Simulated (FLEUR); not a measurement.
**Magnetic state of NaTiO2 from several starts**

Aim: find out whether NaTiO2 carries moments, and which collinear order costs least.

Method: LDA (VWN) with U = 2.4 eV on Ti d; all-electron FLAPW, Dirac cores, scalar-relativistic bands, in FLEUR MaX-R8.1.

### Step 1. Starting point

The structure is trigonal, space group R-3m (No. 166). The conventional cell has a = 3.013 Å, b = 3.013 Å, c = 16.197 Å, α = 90.00°, β = 90.00°, γ = 120.00°. Nearest to Na lie 6 O at 2.35 Å. Nearest to Ti lie 6 O at 2.07 Å. Nearest to O lie 3 Ti at 2.07 Å and 3 Na at 2.35 Å. Farther neighbours and most contacts between anions are not listed.

Coordinates:

```cif
data_structure
_symmetry_space_group_name_H-M 'R-3m:H'
_symmetry_Int_Tables_number 166
_cell_length_a 3.0132
_cell_length_b 3.0132
_cell_length_c 16.1971
_cell_angle_alpha 90.000
_cell_angle_beta 90.000
_cell_angle_gamma 120.000
_cell_volume 127.36
loop_
_atom_site_label
_atom_site_type_symbol
_atom_site_symmetry_multiplicity
_atom_site_Wyckoff_symbol
_atom_site_fract_x
_atom_site_fract_y
_atom_site_fract_z
_atom_site_occupancy
Na1 Na 3 a 0.00000 0.00000 0.00000 1
Ti1 Ti 3 b 0.66667 0.33333 0.83333 1
O1 O 6 c 0.00000 0.00000 0.76380 1
```

The cell comes from a database of computed structures and need not be the stable phase.

### Step 2. Order 1, typed as ferro +

The parallel start is the test of whether parallel moments hold. The U counters the self-interaction that shrinks the moments of a localised shell.

inpgen writes inp.xml from crystal.txt; cutoffs, mixing, functional, smearing and local orbitals are then set in the file. The k list default-1 (kpts.xml, not shown) is a Γ-centred 8×8×8 mesh; where the ranks do not divide the number of points, some are split in two of half the weight.

Input file inp.xml:

```
<?xml version="1.0" encoding="UTF-8" standalone="no"?>
<fleurInput fleurInputVersion="0.39">
   <comment>
      NaTiO2
   </comment>
   <calculationSetup>
      <cutoffs Kmax="4.35" Gmax="13.0" GmaxXC="13.0" numbands="0"/>
      <scfLoop itmax="130" minDistance="0.0001" maxIterBroyd="15" imix="Anderson" alpha="0.05" precondParam="0.0" spinf="2.0" sdNocoIR="T"/>
      <coreElectrons ctail="T" frcor="F" kcrel="0" coretail_lmax="0"/>
      <xcFunctional name="vwn" relativisticCorrections="F"/>
      <magnetism jspins="2"/>
      <soc l_soc="F" theta="0.0" phi="0.0" spav="F"/>
      <expertModes spex="0" secvar="F"/>
      <geometryOptimization l_f="F" forcealpha="1.0" forcemix="BFGS" epsdisp="0.00001" epsforce="0.00001"/>
      <ldaU l_linMix="F" mixParam="0.05" spinf="1.0"/>
   </calculationSetup>
   <cell>
      <bzIntegration valenceElectrons="33.0" mode="hist" fermiSmearingEnergy="0.00293995">
         <kPointListSelection listName="default-1"/>
         <xi:include xmlns:xi="http://www.w3.org/2001/XInclude" href="kpts.xml"> </xi:include>
      </bzIntegration>
      <xi:include xmlns:xi="http://www.w3.org/2001/XInclude" href="sym.xml"> </xi:include>
      <bulkLattice scale="1.0">
         <bravaisMatrix>
            <row-1>    2.8470452221828917     1.6437423253806391    10.2027173099788619</row-1>
            <row-2>   -2.8470452221828917     1.6437423253806391    10.2027173099788619</row-2>
            <row-3>    0.0000000000000000    -3.2874846509124560    10.2027173099599651</row-3>
         </bravaisMatrix>
      </bulkLattice>
   </cell>
   <atomSpecies>
      <species name="Sodium (Na)" element="Na" atomicNumber="11">
         <mtSphere radius="2.8" gridPoints="925" logIncrement="0.012"/>
         <atomicCutoffs lmax="10" lnonsphr="8"/>
         <electronConfig flipSpins="F">
            <coreConfig>(1s1/2)</coreConfig>
            <valenceConfig>(2s1/2) (2p1/2) (2p3/2) (3s1/2)</valenceConfig>
            <stateOccupation state="(3s1/2)" spinUp="0.500000" spinDown="0.500000"/>
         </electronConfig>
         <energyParameters s="3" p="3" d="3" f="4"/>
         <lo type="SCLO" l="0" n="2" eDeriv="0"/>
         <lo type="SCLO" l="1" n="2" eDeriv="0"/>
      </species>
      <species name="Titanium (1.002" element="Ti" atomicNumber="22">
         <mtSphere radius="2.44" gridPoints="807" logIncrement="0.015"/>
         <atomicCutoffs lmax="10" lnonsphr="8"/>
         <electronConfig flipSpins="F">
            <coreConfig>(1s1/2) (2s1/2) (2p1/2) (2p3/2)</coreConfig>
            <valenceConfig>(3s1/2) (3p1/2) (3p3/2) (4s1/2) (3d3/2) (3d5/2)</valenceConfig>
            <stateOccupation state="(3d3/2)" spinUp="0.4" spinDown="0.4"/>
            <stateOccupation state="(3d5/2)" spinUp="1.101" spinDown="0.099"/>
         </electronConfig>
         <energyParameters s="4" p="4" d="3" f="4"/>
         <ldaU l="2" U="2.4" J="0.0" l_amf="F"/>
         <lo type="SCLO" l="0" n="3" eDeriv="0"/>
         <lo type="SCLO" l="1" n="3" eDeriv="0"/>
      </species>
      <species name="Oxygen (O)" element="O" atomicNumber="8">
         <mtSphere radius="1.38" gridPoints="457" logIncrement="0.023"/>
         <atomicCutoffs lmax="6" lnonsphr="4"/>
         <electronConfig flipSpins="F">
            <coreConfig>(1s1/2)</coreConfig>
            <valenceConfig>(2s1/2) (2p1/2) (2p3/2)</valenceConfig>
            <stateOccupation state="(2p1/2)" spinUp="0.666667" spinDown="0.666667"/>
            <stateOccupation state="(2p3/2)" spinUp="1.333333" spinDown="1.333333"/>
         </electronConfig>
         <energyParameters s="2" p="2" d="3" f="4"/>
      </species>
   </atomSpecies>
   <atomGroups>
      <atomGroup species="Sodium (Na)">
         <relPos label="                   1">.0000000000 .0000000000 .0000000000</relPos>
         <force calculate="T" relaxXYZ="TTT"/>
      </atomGroup>
      <atomGroup species="Titanium (1.002">
         <relPos label="                   2">1.000/2.000 1.000/2.000 1.000/2.000</relPos>
         <force calculate="T" relaxXYZ="TTT"/>
      </atomGroup>
      <atomGroup species="Oxygen (O)">
         <relPos label="                   3">-.2361963900 -.2361963900 -.2361963900</relPos>
         <relPos label="                   4">.2361963900 .2361963900 .2361963900</relPos>
         <force calculate="T" relaxXYZ="TTT"/>
      </atomGroup>
   </atomGroups>
   <output dos="F" band="F" slice="F">
      <bandDOS minEnergy="-.5*Htr" maxEnergy="0.5*Htr" sigma="0.015" storeEVData="T"/>
      <plotting iplot="0" polar="F">
         <plot TwoD="T" vec1="  1.0  0.0  0.0" vec2="  0.0  1.0  0.0" vec3="  0.0  0.0  1.0" zero="  0.0  0.0  0.0" file="plot"/>
      </plotting>
      <moessbauerParams electricFieldGradient="F" isomerShift="F" coreHyperfine="F" valenceHyperfine="F"/>
   </output>
</fleurInput>
```

Input file crystal.txt:

```
NaTiO2
&input film=F cartesian=F /
1.50659145001  0.86983097920  5.39904548980
-1.50659145001  0.86983097920  5.39904548980
0.00000000000  -1.73966195848  5.39904548979
1.8897261246
1.0 1.0 1.0

4
11 0.00000000000  0.00000000000  0.00000000000
22 0.50000000000  0.50000000000  0.50000000000 : 1.002
8 0.76380361000  0.76380361000  0.76380361000
8 0.23619639000  0.23619639000  0.23619639000

&kpt div1=8 div2=8 div3=8 gamma=T /
```

Started as:

```bash
> OMP_NUM_THREADS=1 inpgen -f crystal.txt > inpgen.log  # inp.xml is then edited as shown
> OMP_NUM_THREADS=1 mpirun -n 4 fleur_MPI > fleur.log
```

The log of the run:

```text
Welcome to FLEUR        (www.flapw.de)
      MaX-Release 8.1          (www.max-centre.eu)

 ========== k-point set info ==========
 Selected k-point list: default-1
 k-point list type: mesh
 0 x 0 x 0
 Number of k points: 68

 ------------Calculation Setup---------------------------
 Number of MPI-tasks      :            4
 Number of PE/node        :            4
 Number of OMP-threads    :            1
 k-points in parallel     :            4
 pe's per k-point         :            1
 No of k-point loops      :           17
 Eigenvalue solver        :       lapack
 Number of basis functions:          432
 Approximate size of matrices (H+S) per k-point:         0.003 GB
 --------------------------------------------------------
 no density matrix found ... skipping LDA+U
 Reset of history
 Iteration:     1   Distance:      26.38137000 me/bohr^3
 Iteration:     2   Distance:      23.34725266 me/bohr^3
 Iteration:     3   Distance:      19.61662063 me/bohr^3
 Iteration:     4   Distance:       9.30392095 me/bohr^3
 Iteration:     5   Distance:       9.53083117 me/bohr^3
 Iteration:     6   Distance:       2.42190871 me/bohr^3
 Iteration:     7   Distance:       1.24429270 me/bohr^3
 Iteration:     8   Distance:       0.82688191 me/bohr^3
 Iteration:     9   Distance:       0.49592213 me/bohr^3
 Iteration:    10   Distance:       0.83134275 me/bohr^3
 Iteration:    11   Distance:       0.40266648 me/bohr^3
 Iteration:    12   Distance:       0.40410382 me/bohr^3
 Iteration:    13   Distance:       0.18089351 me/bohr^3
 Iteration:    14   Distance:       0.13063038 me/bohr^3
 Iteration:    15   Distance:       0.14454537 me/bohr^3
 Iteration:    16   Distance:       0.10487353 me/bohr^3
 Iteration:    17   Distance:       0.09990215 me/bohr^3
 Iteration:    18   Distance:       0.05542473 me/bohr^3
 Iteration:    19   Distance:       0.02878595 me/bohr^3
 Iteration:    20   Distance:       0.01001835 me/bohr^3
 Iteration:    21   Distance:       0.00927726 me/bohr^3
 Iteration:    22   Distance:       0.00482760 me/bohr^3
 Iteration:    23   Distance:       0.00500000 me/bohr^3
 Iteration:    24   Distance:       0.00071834 me/bohr^3
 Iteration:    25   Distance:       0.00064388 me/bohr^3
 Iteration:    26   Distance:       0.00020389 me/bohr^3
 Iteration:    27   Distance:       0.00012320 me/bohr^3
 Iteration:    28   Distance:       0.00014388 me/bohr^3
 Iteration:    29   Distance:       0.00009466 me/bohr^3

 ********************************************************************
 Run finished successfully
 Stop message:
   all done
 ********************************************************************

--- out.xml (last complete iteration) ---
<iteration numberForCurrentRun="   29" overallNumber="   29">
         [... left out ...]
         <bandgap value="0.0072928781" units="eV"/>
         <sumValenceSingleParticleEnergies value="-10.8923105792" units="Htr"/>
         <FermiEnergy value="0.4740985937" units="Htr"/>
         <valenceDensity>
            <mtCharges spin="1">
               <mtCharge atomType="1" total="4.4463736" s="1.1034126" p="3.1507552" d="0.1204148" f="0.0466614"/>
               <mtCharge atomType="2" total="5.7556330" s="1.1227510" p="3.1641586" d="1.3788750" f="0.0653939"/>
               <mtCharge atomType="3" total="2.2082745" s="0.6783885" p="1.5264708" d="0.0031381" f="0.0002347"/>
            </mtCharges>
            <mtCharges spin="2">
               <mtCharge atomType="1" total="4.4348553" s="1.1018731" p="3.1519590" d="0.1141672" f="0.0428381"/>
               <mtCharge atomType="2" total="4.9356699" s="1.1155177" p="3.1589420" d="0.5743891" f="0.0624280"/>
               <mtCharge atomType="3" total="2.2070410" s="0.6791791" p="1.5263606" d="0.0013427" f="0.0001262"/>
            </mtCharges>
            <spinDependentCharge spin="1" total="16.9808280" interstitial="2.3622725" mtSpheres="14.6185555"/>
            <spinDependentCharge spin="2" total="16.0191720" interstitial="2.2345647" mtSpheres="13.7846072"/>
            <totalCharge value="33.0000000000"/>
         </valenceDensity>
         [... left out ...]
         <allElectronCharges>
            <spinDependentCharge spin="1" total="24.9808280" interstitial="2.3622737" mtSpheres="22.6185543"/>
            <spinDependentCharge spin="2" total="24.0191720" interstitial="2.2345660" mtSpheres="21.7846060"/>
            <totalCharge value="48.9999999978"/>
         </allElectronCharges>
         <magneticMomentsInMTSpheres units="muBohr">
            <globalMagMoment atomType="1" vec="0.00000   0.00000   0.01152"/>
            <localMagMoment atomType="1" vec="0.00000   0.00000   0.01152"/>
            <globalMagMoment atomType="2" vec="0.00000   0.00000   0.81996"/>
            <localMagMoment atomType="2" vec="0.00000   0.00000   0.81996"/>
            <globalMagMoment atomType="3" vec="0.00000   0.00000   0.00123"/>
            <localMagMoment atomType="3" vec="0.00000   0.00000   0.00123"/>
         </magneticMomentsInMTSpheres>
         <moessbauerParams unitsHFF="kG" unitsIS="e/bohr^3" unitsEFG="Htr/bohr^2">
         </moessbauerParams>
         <totalEnergy value="    -1163.4984411814" units="Htr">
            <sumOfEigenvalues value="     -645.2374591754">
               <coreElectrons value="-634.3451485962"/>
               <valenceElectrons value="-10.8923105792"/>
            </sumOfEigenvalues>
            <densityCoulombPotentialIntegral value="-1722.6808948231"/>
            <densityEffectivePotentialIntegral value="-1815.4584567942"/>
            <chargeDenXCDenIntegral value="-70.2208557395"/>
            <FockExchangeEnergyValence value="0.0000000000"/>
            <FockExchangeEnergyCore value="0.0000000000"/>
            <atomTypeDependentContributions atomType="1">
               <electronNucleiInteractionDifferentMTs value="195.2817782197"/>
               <MadelungTerm value="-2.9773407941"/>
            </atomTypeDependentContributions>
            <atomTypeDependentContributions atomType="2">
               <electronNucleiInteractionDifferentMTs value="1010.9172794732"/>
               <MadelungTerm value="-9.9821773178"/>
            </atomTypeDependentContributions>
            <atomTypeDependentContributions atomType="3">
               <electronNucleiInteractionDifferentMTs value="171.5872102268"/>
               <MadelungTerm value="-11.4345066799"/>
            </atomTypeDependentContributions>
            <dftUCorrection value="-0.0221570622"/>
            <tkbTimesEntropy value="0.0009846921"/>
            <freeEnergy value="-1163.4994258735"/>
            <extrapolationTo0K value="-1163.4989335274"/>
         </totalEnergy>
         <ldaUDensityMatrix>
            <densityMatrixFor spin="1" atomType="2" uIndex="1" l="2" U="2.40000000" J="0.00000000">
               (+0.26545,+0.00000) (+0.00000,+0.00000) (+0.00000,+0.00000) (+0.00000,+0.08670) (+0.00000,+0.00000)
               (+0.00000,+0.00000) (+0.31563,+0.00000) (+0.00000,+0.00000) (+0.00000,+0.00000) (+0.00000,-0.08670)
               (+0.00000,+0.00000) (+0.00000,+0.00000) (+0.21672,+0.00000) (+0.00000,+0.00000) (+0.00000,+0.00000)
               (+0.00000,-0.08670) (+0.00000,+0.00000) (+0.00000,+0.00000) (+0.31563,+0.00000) (+0.00000,+0.00000)
               (+0.00000,+0.00000) (+0.00000,+0.08670) (+0.00000,+0.00000) (+0.00000,+0.00000) (+0.26545,+0.00000)
            </densityMatrixFor>
            <densityMatrixFor spin="2" atomType="2" uIndex="1" l="2" U="2.40000000" J="0.00000000">
               (+0.11485,+0.00000) (+0.00000,+0.00000) (+0.00000,+0.00000) (+0.00000,-0.06183) (+0.00000,+0.00000)
               (+0.00000,+0.00000) (+0.14058,+0.00000) (+0.00000,+0.00000) (+0.00000,+0.00000) (+0.00000,+0.06183)
               (+0.00000,+0.00000) (+0.00000,+0.00000) (+0.06353,+0.00000) (+0.00000,+0.00000) (+0.00000,+0.00000)
               (+0.00000,+0.06183) (+0.00000,+0.00000) (+0.00000,+0.00000) (+0.14058,+0.00000) (+0.00000,+0.00000)
               (+0.00000,+0.00000) (+0.00000,-0.06183) (+0.00000,+0.00000) (+0.00000,+0.00000) (+0.11485,+0.00000)
            </densityMatrixFor>
         </ldaUDensityMatrix>
         <ldaUDensityMatrixConvergence>
            <distance spin="1" distance="0.000007"/>
            <distance spin="2" distance="0.000003"/>
         </ldaUDensityMatrixConvergence>
         <densityConvergence units="me/bohr^3">
            <chargeDensity spin="1" distance="0.0000733486"/>
            <chargeDensity spin="2" distance="0.0000292879"/>
            <overallChargeDensity distance="0.0000592860"/>
            <spinDensity distance="0.0000946614"/>
         </densityConvergence>
      </iteration>
```

Run time: 62 s. Hardware: 4 MPI ranks of Intel Xeon 6975P-C (Granite Rapids), shared host; peak memory 0.35 GiB; 4.1 min of CPU time.

Spin moment in the muffin-tin sphere by atom:

| atom | spin moment in the muffin-tin sphere (μB) |
| --- | --- |
| Na1 | 0.011 |
| Ti2 | 0.820 |
| O3 | 0.001 |
| O4 | 0.001 |

Read from the output:

* free energy: -31660.4323 eV
* program's band gap on this mesh (in a metal only a level spacing): 0.007293 eV
* magnetization: 0.9617 μB
* final state: ferromagnetic

After 29 cycles the largest moment stands at 0.820 μB.

[end of part 1 of 3]

[Logs and program files are shortened in this print: banners, set-up blocks, solver, clock and traceback lines can be left out without a mark of their own.]

[Logs are printed without paths, hosts, clocks, repeated set-up lines and the standing remarks that a program may print on its own settings, such as how far it seeks lower states.]

[Hosts, paths, dates, database ids (printed as entryN), source tags and the programs' standing remarks are cut or masked in the printed files.]

[Where a cell is said to come from a database of computed structures, the database is the Materials Project.]
